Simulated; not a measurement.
**Simulated STM of Zr2CO2 MXene, 2 layers, AB**

Aim: Tersoff-Hamann images and vacuum spectra of Zr2CO2 MXene, 2 layers, AB.

Calculated with an electronic-structure code; plane-wave DFT, r2SCAN-D4, built-in PAW, in the first sound run; inputs show where later runs differ.

## 1. The starting structure

The cell holds 10 atoms: 4 O, 4 Zr and 2 C. Cell: a = 3.289 Å, b = 3.289 Å, c = 56.606 Å, α = 90.0°, β = 90.0°, γ = 120.0°. Vacuum lies along c.

## 2. Relaxation

The starting cell is a guess, so the in-plane lattice and the atoms are relaxed first, with the slab cut off from its images along the normal.

input.yaml reads:

```yaml
crystal:
  lattice:
    - [3.289, 0.0, 0.0]
    - [-1.6445, 2.848357553, 0.0]
    - [0.0, 0.0, 56.6058935935]
  atoms:
    - { symbol: O, position: [0.3333333333, 0.6666666667, 0.3868855098] }
    - { symbol: Zr, position: [0.6666666667, 0.3333333333, 0.4077088119] }
    - { symbol: C, position: [0.0, 0.0, 0.4306349013] }
    - { symbol: Zr, position: [0.3333333333, 0.6666666667, 0.4535609906] }
    - { symbol: O, position: [0.6666666667, 0.3333333333, 0.4743842927] }
    - { symbol: O, position: [0.6666666667, 0.3333333333, 0.5256157073] }
    - { symbol: Zr, position: [0.0, 0.0, 0.5464390094] }
    - { symbol: C, position: [0.3333333333, 0.6666666667, 0.5693650987] }
    - { symbol: Zr, position: [0.6666666667, 0.3333333333, 0.5922911881] }
    - { symbol: O, position: [0.0, 0.0, 0.6131144902] }
  periodic: [true, true, false]
kpoints:
  mp_grid: { grid: [10, 10, 1] }
hamiltonian:
  xc: r2scan
  dispersion: d4
scf:
  occupations: { method: fermi_dirac, width: 0.05 }
  convergence: { dr2_threshold: 1.0e-09 }
relax:
  f_tol: 0.015
  max_steps: 90
  cell: {}
output:
  write_potential: true
  write_density: true
  volumetric_format: npy
```

Launch:

```
$ dft run input.yaml --threads 4 --pin off --max-ram 6144MiB --backend cpu --events-out ev --progress --plain --runs-dir out
```

Numbers of over 12 decimals in the logs are rounded to 6 here.

What it wrote:

```text
Warning: relax.cell: scf.convergence.dr2_threshold = 1e-9 eV is looser than the 1.92267470491e-10 eV advised for a relaxation that steers and ends on the stress (1e-10 eV for each atom of the cell: 10, times the square of relax.cell.stress_2d_tol = 0.05 N/m over 22.8 Å (the atoms' height at the walk's start and 5 Å past either face), 2.192e-2 GPa, over a crystal's default 0.05). What an SCF threshold leaves in a stress goes as its square root, and in the free energy as the threshold itself, and one threshold admits the most on a small cell: [figures from the program's tests cut] Set scf.convergence.dr2_threshold to 1.92267470491e-10 eV or tighter. [rest of the remark cut]
Engine: dft, aarch64-unknown-linux-gnu
Pseudopotentials: kind: paw
Pseudopotential: O, paw, valence charge 6, recommended cutoff 500 eV (meta_gga), O.paw
Pseudopotential: Zr, paw, valence charge 12, recommended cutoff 500 eV (meta_gga), Zr.paw
Pseudopotential: C, paw, valence charge 4, recommended cutoff 500 eV (meta_gga), C.paw
Functional definition: r2SCAN
  parameter k0 = 0.174
  parameter k1 = 0.065
  parameter a1 = 4.9479
  exchange = r2scan_x(k0 = k0, k1 = k1, a1 = a1)
  correlation = r2scan_c
Crystal: 10 atoms, lattice volume = 530.298 Å³
Basis set: ecut = 500 eV, 13221 PW (Γ), exchange–correlation on 96×96×1728 points (64 copies of the dense FFT grid, shifted against one another)
Bands: 50, of which v1, the nominal top of the filled ones, is band 40 counted from 1 (39 counted from 0)
Symmetry: 12 space group operations
Space group: P-3m1 (ITA 164), of the structure as read, at distance tolerance 8.1e-5 Å
k-points: 14 of 100
Non-local potential: O, projectors of the file, l = 0: 2, l = 1: 2, l = 2: 1
Non-local potential: Zr, projectors of the file, l = 0: 3, l = 1: 2, l = 2: 2, l = 3: 2
Non-local potential: C, projectors of the file, l = 0: 2, l = 1: 2, l = 2: 1
PAW form: soft (Blöchl's): semilocal exchange-correlation on the pseudo side does not see the compensation charge
PAW frozen core: O, regenerated for the run's functional (the file was generated under x = pbe(κ = 0.804, μ = 0.219515), c = pbe(β = 0.066725))
PAW frozen core: Zr, regenerated for the run's functional (the file was generated under x = pbe(κ = 0.804, μ = 0.219515), c = pbe(β = 0.066725))
PAW frozen core: C, regenerated for the run's functional (the file was generated under x = pbe(κ = 0.804, μ = 0.219515), c = pbe(β = 0.066725))
PAW one-centre angular grid: O, 302 points (default); XC on 160 Gauss nodes
PAW one-centre angular grid: Zr, 590 points (default); XC on 160 Gauss nodes
PAW one-centre angular grid: C, 302 points (default); XC on 239 of its mesh's 2573 points in the sphere
Initial density: superposition of atomic densities (neutral atoms: chi_scale 0, normalization atom), corrected by the library's trained network
Initial wavefunctions: pseudopotential atomic-orbital guess
Functional: x = r2scan, c = r2scan; τ floored in thin density (d = 2e-4 eV/Å³)
SCF iter   1: F=—  HF=-19569.861239 eV  |F-HF|=—  |Δ(HF+E_count)|=         —  Δρ=9.16e-3  dr2=7.89e-1  dr2_τ=6.10e-1  ethr=1.77e-3  ⟨swp⟩=10.2  Hψ=4461  notcnv=0  defer=22
preconditioner: auto → Resta (q_TF=auto, 1.991 Å⁻¹)  ε∞=2.3  [insulator: Δε(μ)=1.042 eV  Ē_g=9.887 eV  σ=0.050 eV  W_gap=1.00  n_scr=34 (ndim 8)  ℏωp=11.2 eV  f_vac=0.727  D(μ)=0.00/eV (n_scr^D=0)  ε∞_Penn≈2.3  vacuum switching on, ρ_ref=7.1e-3 e/Å³]
SCF iter   2: F=—  HF=-19570.008566 eV  |F-HF|=—  |Δ(HF+E_count)|=   1.47e-1  Δρ=8.62e-3  dr2=3.91e-1  dr2_τ=7.12e-2  ethr=9.87e-4  ⟨swp⟩=3.7  Hψ=1532  notcnv=0  defer=60
SCF iter   3: F=—  HF=-19569.960752 eV  |F-HF|=—  |Δ(HF+E_count)|=   4.78e-2  Δρ=2.39e-3  dr2=4.49e-2  dr2_τ=2.56e-3  ethr=4.89e-4  ⟨swp⟩=2.6  Hψ=1276  notcnv=0  defer=60
SCF iter   4: F=—  HF=-19569.958916 eV  |F-HF|=—  |Δ(HF+E_count)|=   1.84e-3  Δρ=1.21e-3  dr2=1.31e-2  dr2_τ=6.96e-4  ethr=5.61e-5  ⟨swp⟩=3.0  Hψ=1334  notcnv=0  defer=60
SCF iter   5: F=—  HF=-19569.959897 eV  |F-HF|=—  |Δ(HF+E_count)|=   9.81e-4  Δρ=8.54e-4  dr2=1.00e-2  dr2_τ=4.50e-4  ethr=1.64e-5  ⟨swp⟩=3.6  Hψ=1488  notcnv=0  defer=60
SCF iter   6: F=—  HF=-19569.959432 eV  |F-HF|=—  |Δ(HF+E_count)|=   4.64e-4  Δρ=4.06e-4  dr2=1.77e-3  dr2_τ=2.97e-5  ethr=1.25e-5  ⟨swp⟩=1.5  Hψ=763  notcnv=0  defer=60
SCF iter   7: F=—  HF=-19569.959483 eV  |F-HF|=—  |Δ(HF+E_count)|=   5.11e-5  Δρ=1.12e-4  dr2=6.23e-5  dr2_τ=1.04e-5  ethr=2.21e-6  ⟨swp⟩=2.9  Hψ=1125  notcnv=0  defer=60
SCF iter   8: F=—  HF=-19569.959503 eV  |F-HF|=—  |Δ(HF+E_count)|=   1.93e-5  Δρ=7.79e-5  dr2=4.30e-5  dr2_τ=2.25e-6  ethr=7.78e-8  ⟨swp⟩=3.4  Hψ=1519  notcnv=0  defer=60
SCF iter   9: F=—  HF=-19569.959500 eV  |F-HF|=—  |Δ(HF+E_count)|=   2.04e-6  Δρ=1.11e-5  dr2=7.55e-7  dr2_τ=9.75e-8  ethr=5.37e-8  ⟨swp⟩=3.1  Hψ=1147  notcnv=0  defer=60
SCF iter  10: F=—  HF=-19569.959855 eV  |F-HF|=—  |Δ(HF+E_count)|=   3.54e-4  Δρ=7.06e-6  dr2=3.38e-7  dr2_τ=2.03e-8  ethr=9.43e-10  ⟨swp⟩=3.6  Hψ=1604  notcnv=0  defer=60
SCF iter  11: F=—  HF=-19569.959855 eV  |F-HF|=—  |Δ(HF+E_count)|=   7.05e-8  Δρ=2.16e-6  dr2=4.16e-8  dr2_τ=4.44e-9  ethr=4.22e-10  ⟨swp⟩=2.9  Hψ=1179  notcnv=0  defer=60
SCF iter  12: F=—  HF=-19569.959855 eV  |F-HF|=—  |Δ(HF+E_count)|=   1.16e-8  Δρ=1.78e-6  dr2=2.08e-8  dr2_τ=1.52e-9  ethr=5.20e-11  ⟨swp⟩=2.9  Hψ=1356  notcnv=0  defer=60
SCF iter  13: F=—  HF=-19569.959855 eV  |F-HF|=—  |Δ(HF+E_count)|=   1.12e-9  Δρ=8.62e-7  dr2=5.80e-9  dr2_τ=2.15e-10  ethr=2.60e-11  ⟨swp⟩=3.2  Hψ=1173  notcnv=0  defer=60
SCF iter  14: F=-19569.959855 eV  HF=-19569.959855 eV  |F-HF|=5.68e-10  |Δ(HF+E_count)|=  6.40e-10  Δρ=2.40e-7  dr2=7.94e-10  dr2_τ=3.57e-11  ethr=1.25e-12  ⟨swp⟩=10.6  Hψ=6233  notcnv=0
SCF 1 converged in 14 iterations: F = -19569.959855 eV  dr2 = 7.94e-10
  greatest PAW one-centre occupation: 0.990 electrons in one spin orbital (limit 2), on the Zr atom at site 6 (counted from 0), in its partial waves of l = 1
relax step   1: F+E_penalty+E_count = -19569.95985498 eV  Δ(F+E_penalty+E_count) = +0.000e0 eV  max|allowed force component| = 5.507e0 eV/Å  Δτ_max = 0.0000 Å  P = -7.697 N/m  Ω = 530.298 Å³  fix = [c, alpha, beta]  reactions: c -0.000 N/m  (14 SCF iters, accepted)
Crystal: 10 atoms, lattice volume = 531.288 Å³
Basis set: ecut = 500 eV, 13263 PW (Γ), exchange–correlation on 96×96×1728 points (64 copies of the dense FFT grid, shifted against one another)
Initial density: handed on by an earlier stage of this run
Initial wavefunctions: those handed on with the density
iter 1 solved again at ethr=2.17e-3 eV; its pass at ethr=3.10e-3 eV (dr2=1.74e0 eV) is discarded
[...]
relax step   5: F+E_penalty+E_count = -19572.27534425 eV  Δ(F+E_penalty+E_count) = -2.299e-3 eV  max|allowed force component| = 1.046e-2 eV/Å  Δτ_max = 0.0361 Å  P = +0.036 N/m  Ω = 533.002 Å³  energy of the carried Pulay correction = -3.855e-4 eV  fix = [c, alpha, beta]  reactions: c +0.000 N/m  (12 SCF iters, accepted)
[...]
relax step   6: F+E_penalty+E_count = -19572.27557693 eV  Δ(F+E_penalty+E_count) = -2.327e-4 eV  max|allowed force component| = 7.422e-3 eV/Å  Δτ_max = 0.0231 Å  P = -0.075 N/m  Ω = 533.100 Å³  energy of the carried Pulay correction = -3.994e-4 eV  fix = [c, alpha, beta]  reactions: c -0.000 N/m  (12 SCF iters, accepted)
[...]
relax step   7: F+E_penalty+E_count = -19572.27559885 eV  Δ(F+E_penalty+E_count) = -2.193e-5 eV  max|allowed force component| = 1.171e-3 eV/Å  Δτ_max = 0.0031 Å  P = -0.014 N/m  Ω = 533.020 Å³  energy of the carried Pulay correction = -3.881e-4 eV  fix = [c, alpha, beta]  reactions: c -0.000 N/m  (9 SCF iters, accepted)
Basis set: ecut = 500 eV, 13335 PW (Γ), exchange–correlation on 100×100×1728 points (64 copies of the dense FFT grid, shifted against one another)
Initial wavefunctions: pseudopotential atomic-orbital guess (no wavefunctions were taken with the density)
iter 1 solved again at ethr=3.40e-8 eV; its pass at ethr=3.10e-3 eV (dr2=2.72e-5 eV) is discarded
SCF iter   1: F=—  HF=-19572.275291 eV  |F-HF|=—  |Δ(HF+E_count)|=         —  Δρ=2.65e-5  dr2=1.03e-7  dr2_τ=3.13e-7  ethr=3.40e-8  ⟨swp⟩=8.0  Hψ=8360  notcnv=0
preconditioner: auto → Resta (q_TF=auto, 1.989 Å⁻¹)  ε∞=2.2  [insulator: Δε(μ)=1.234 eV  Ē_g=10.254 eV  σ=0.050 eV  W_gap=1.00  n_scr=34 (ndim 8)  ℏωp=11.1 eV  f_vac=0.732  D(μ)=0.00/eV (n_scr^D=0)  ε∞_Penn≈2.2  vacuum switching on, ρ_ref=7.6e-3 e/Å³]
SCF iter   2: F=—  HF=-19572.275867 eV  |F-HF|=—  |Δ(HF+E_count)|=   5.77e-4  Δρ=1.33e-5  dr2=3.09e-8  dr2_τ=1.21e-6  ethr=1.29e-10  ⟨swp⟩=5.3  Hψ=2246  notcnv=0
SCF iter   3: F=—  HF=-19572.275999 eV  |F-HF|=—  |Δ(HF+E_count)|=   1.32e-4  Δρ=3.04e-6  dr2=4.61e-8  dr2_τ=6.82e-9  ethr=3.86e-11  ⟨swp⟩=5.2  Hψ=1994  notcnv=0
SCF iter   4: F=—  HF=-19572.276003 eV  |F-HF|=—  |Δ(HF+E_count)|=   4.19e-6  Δρ=5.06e-7  dr2=2.75e-9  dr2_τ=2.03e-10  ethr=3.86e-11  ⟨swp⟩=3.3  Hψ=1261  notcnv=0
SCF iter   5: F=—  HF=-19572.276003 eV  |F-HF|=—  |Δ(HF+E_count)|=   7.45e-8  Δρ=2.93e-7  dr2=1.21e-9  dr2_τ=6.60e-11  ethr=1.25e-12  ⟨swp⟩=20.1  Hψ=6552  notcnv=0
SCF iter   6: F=-19572.276003 eV  HF=-19572.276003 eV  |F-HF|=1.41e-8  |Δ(HF+E_count)|=   4.68e-8  Δρ=1.93e-7  dr2=7.75e-10  dr2_τ=2.89e-11  ethr=1.25e-12  ⟨swp⟩=11.0  Hψ=4605  notcnv=0
SCF 8 converged in 6 iterations: F = -19572.276003 eV  dr2 = 7.75e-10
relax step   8: F+E_penalty+E_count = -19572.27600329 eV  Δ(F+E_penalty+E_count) = -4.044e-4 eV  max|allowed force component| = 1.138e-3 eV/Å  Δτ_max = 0.0000 Å  P = -0.009 N/m  Ω = 533.020 Å³  fix = [c, alpha, beta]  reactions: c -0.000 N/m  stress off target by 9.23e-3 N/m on what of the cell is left free  SCF on the basis re-selected at this cell (its energy is not comparable with the rows above)  (6 SCF iters)
basis re-selected at this cell: Δ(F+E_penalty+E_count) = -4.044e-4 eV, ΔP = +0.005 N/m vs the last step (what re-selecting the basis moved, of the pressure what is left beyond the Pulay correction that the steps carried, after the strain that the cell walked since its last selection, with what the two solves' SCF thresholds leave and, on support functions, any second-order correction that the steps lacked; it is no measure of the basis error at this ecutwfc). The dense FFT grid was sized anew with the basis: this SCF ran on 25×25×432 points, the steps before it on 24×24×432, so part of this shift can come from that change (see relax.cell in the input reference). [rest of the remark cut]
WARN: The output density's exchange-correlation potential varies sharply where the density is thin. Do not read a vacuum level from v_tot or v_xc, or from such a field of the output density. On a cell that repeats whose density bears no net charge and no dipole along the vacuum's axis use v_es (v_loc + v_h of the components); under efield.dipole_correction with no amplitude use v_es + v_field, which holds any externa [...]
SCF converged after 6 iterations
Free energy (F): -19572.276003 eV
Harris-Foulkes:  -19572.276003 eV  (|F-HF|=1.41e-8)
Internal energy: -19572.276003 eV  (E = F + TS)
E sigma→0 (E₀):  -19572.276003 eV
Entropy (-TS):   -0.000001 eV (-0.000 meV/atom)
Fermi energy:    -4.817914 eV
--- Per-component energies (eV) ---
  E_band       = -1829.826792
  E_kinetic    = 2220.210676
  E_local      = -571270.410931  (includes V_loc(G=0)·N_el)
  E_nonlocal   = 545.485042
  E_hartree    = 284237.382500
  E_xc         = -1018.734328
  E_vxc        = -1408.084700  (∫ρ·V_xc dr)
  E_paw        = -12719.379852  (= ΣΔE_a)
  E_vpaw       = -476.134710  (= ΣTr[D̂ρ^β])
  E_aug_tail   = 0.004351  (compensation charges beyond the density's cutoff)
  E_vtau       = 84.325457  (kinetic-family band-sum trace: ∫τ·v_τ [+ j·A + Jᵃ·Aᵃ] dr)
  E_ewald      = 278434.605632
  E_disp       = -0.602816  (pairwise vdW)
  E_core_change = -0.836278  (= ΣΔE_core)
  E_smearing   = -0.000001  (= −TS)
  E_closure    = -0.000000  (closes the sum)
  Σ components = -19572.276003   (vs F -19572.276003, Δ=0.00e0)
--- Forces (eV/Å), atoms counted from 1 ---
  atom   1  O     -0.00000000     0.00000000    -0.00015302
  atom   2  Zr     0.00000000     0.00000000     0.00105861
  atom   3  C      0.00000000    -0.00000000     0.00094632
  atom   4  Zr     0.00000000    -0.00000000    -0.00113821
  atom   5  O      0.00000000    -0.00000000    -0.00078934
  atom   6  O      0.00000000     0.00000000     0.00078934
  atom   7  Zr     0.00000000     0.00000000     0.00113821
  atom   8  C      0.00000000     0.00000000    -0.00094632
  atom   9  Zr     0.00000000    -0.00000000    -0.00105861
  atom  10  O     -0.00000000    -0.00000000     0.00015302
  max |Σ_I F_I| component: 2.79e-17 eV/Å
--- 2D stress c σ (N/m, compression-positive) ---
       -0.009231       0.000000       0.000000
       -0.000000      -0.009231       0.000000
        0.000000       0.000000      -0.000000
  P = ½ c Tr σ = -0.0092 N/m
--- Band table (eV; the first three rows and the last of 14) ---
  k-point 0: bands = [... 36 lower, -5.4235, -5.4235, -5.4168, -5.4168, -3.2752, -3.2752, -3.2727, -3.2727, ... 6 higher]
  k-point 1: bands = [... 36 lower, -6.1456, -6.1301, -5.7621, -5.7558, -3.3405, -3.3274, -2.8345, -2.8334, ... 6 higher]
  k-point 2: bands = [... 36 lower, -6.4400, -6.3814, -6.2616, -6.2568, -3.7222, -3.6933, -2.2239, -2.2162, ... 6 higher]
  k-point 13: bands = [... 36 lower, -7.7896, -7.7198, -7.5812, -7.5587, -3.0432, -3.0314, -2.1430, -2.1215, ... 6 higher]
  the weakly bound empty levels are not read free of the cell's end (no_gap_told)
--- Relaxed structure (7 steps of the walk, 7 accepted, 1 SCFs on fresh bases) ---
  F+E_penalty+E_count = -19572.27600329 eV   max|allowed force component| = 1.138e-3 eV/Å   (the final SCF, on the basis selected at the relaxed cell)
  cell:  # Å, volume = 533.0201 Å³
    - [3.297431, 0, 0]
    - [-1.648715, 2.855659, 0]
    - [0, 0, 56.6058935935]
  atoms:
    - { symbol: O, position: [0.333333, 0.666667, 0.389858] }
    - { symbol: Zr, position: [0.666667, 0.333333, 0.405875] }
    - { symbol: C, position: [5.882010576710482e-18, 1.11022302464891e-17, 0.430573] }
    - { symbol: Zr, position: [0.333333, 0.666667, 0.455268] }
    - { symbol: O, position: [0.666667, 0.333333, 0.471265] }
    - { symbol: O, position: [0.666667, 0.333333, 0.528735] }
    - { symbol: Zr, position: [4.834258983875516e-18, 1.1102230246491959e-17, 0.544732] }
    - { symbol: C, position: [0.333333, 0.666667, 0.569427] }
    - { symbol: Zr, position: [0.666667, 0.333333, 0.594125] }
    - { symbol: O, position: [4.028159202392229e-18, 1.1102230246493034e-17, 0.610142] }
```

Run time: 2.2 min. Hardware: 4 threads of Arm Neoverse V2, shared host; peak memory 2.3 GiB; 8.7 min of CPU time.

The steps of the relaxation:

| step | energy less that of the first step (eV) | largest force component (eV/Å) | volume (Å³) |
| --- | --- | --- | --- |
| 1 | 0.0000 | 5.5065 | 530.30 |
| 2 | -1.9384 | 2.1809 | 531.29 |
| 3 | -2.0572 | 0.4943 | 555.02 |
| 4 | -2.3132 | 0.1337 | 531.84 |
| 5 | -2.3155 | 0.0105 | 533.00 |
| 6 | -2.3157 | 0.0074 | 533.10 |
| 7 | -2.3157 | 0.0012 | 533.02 |
| 8* | -2.3161 | 0.0011 | 533.02 |

Relaxation steps marked * repeat the geometry before them on a plane-wave basis chosen anew for their cell, so energy and pressure can jump there.

The run keeps the 12 symmetry operations that it works with, so distortions that break them were not tested.

| cell as run | before | after | change |
| --- | --- | --- | --- |
| a (Å) | 3.289 | 3.297 | +0.3 % |
| b (Å) | 3.289 | 3.297 | +0.3 % |

The atoms that moved most (Å, along periodic axes as changes of fractional coordinates times the final cell, across vacuum about the mean position):

| atom | dx | dy | dz | length |
| --- | --- | --- | --- | --- |
| O5 | 0.000 | 0.000 | -0.177 | 0.177 |
| O6 | 0.000 | 0.000 | 0.177 | 0.177 |
| O1 | 0.000 | 0.000 | 0.168 | 0.168 |
| O10 | 0.000 | 0.000 | -0.168 | 0.168 |
| Zr2 | 0.000 | 0.000 | -0.104 | 0.104 |
| Zr9 | 0.000 | 0.000 | 0.104 | 0.104 |
| Zr4 | 0.000 | 0.000 | 0.097 | 0.097 |
| Zr7 | 0.000 | 0.000 | -0.097 | 0.097 |

The lattice constant a goes from 3.289 to 3.297 Å.

(Part 1 of 3 ends here.)

[Logs are printed without paths, hosts, clocks, repeated set-up lines and the standing remarks that a program may print on its own settings, such as how far it seeks lower states.]

[Hosts, paths, dates, database ids (printed as entryN), source tags and the programs' standing remarks are cut or masked in the printed files.]
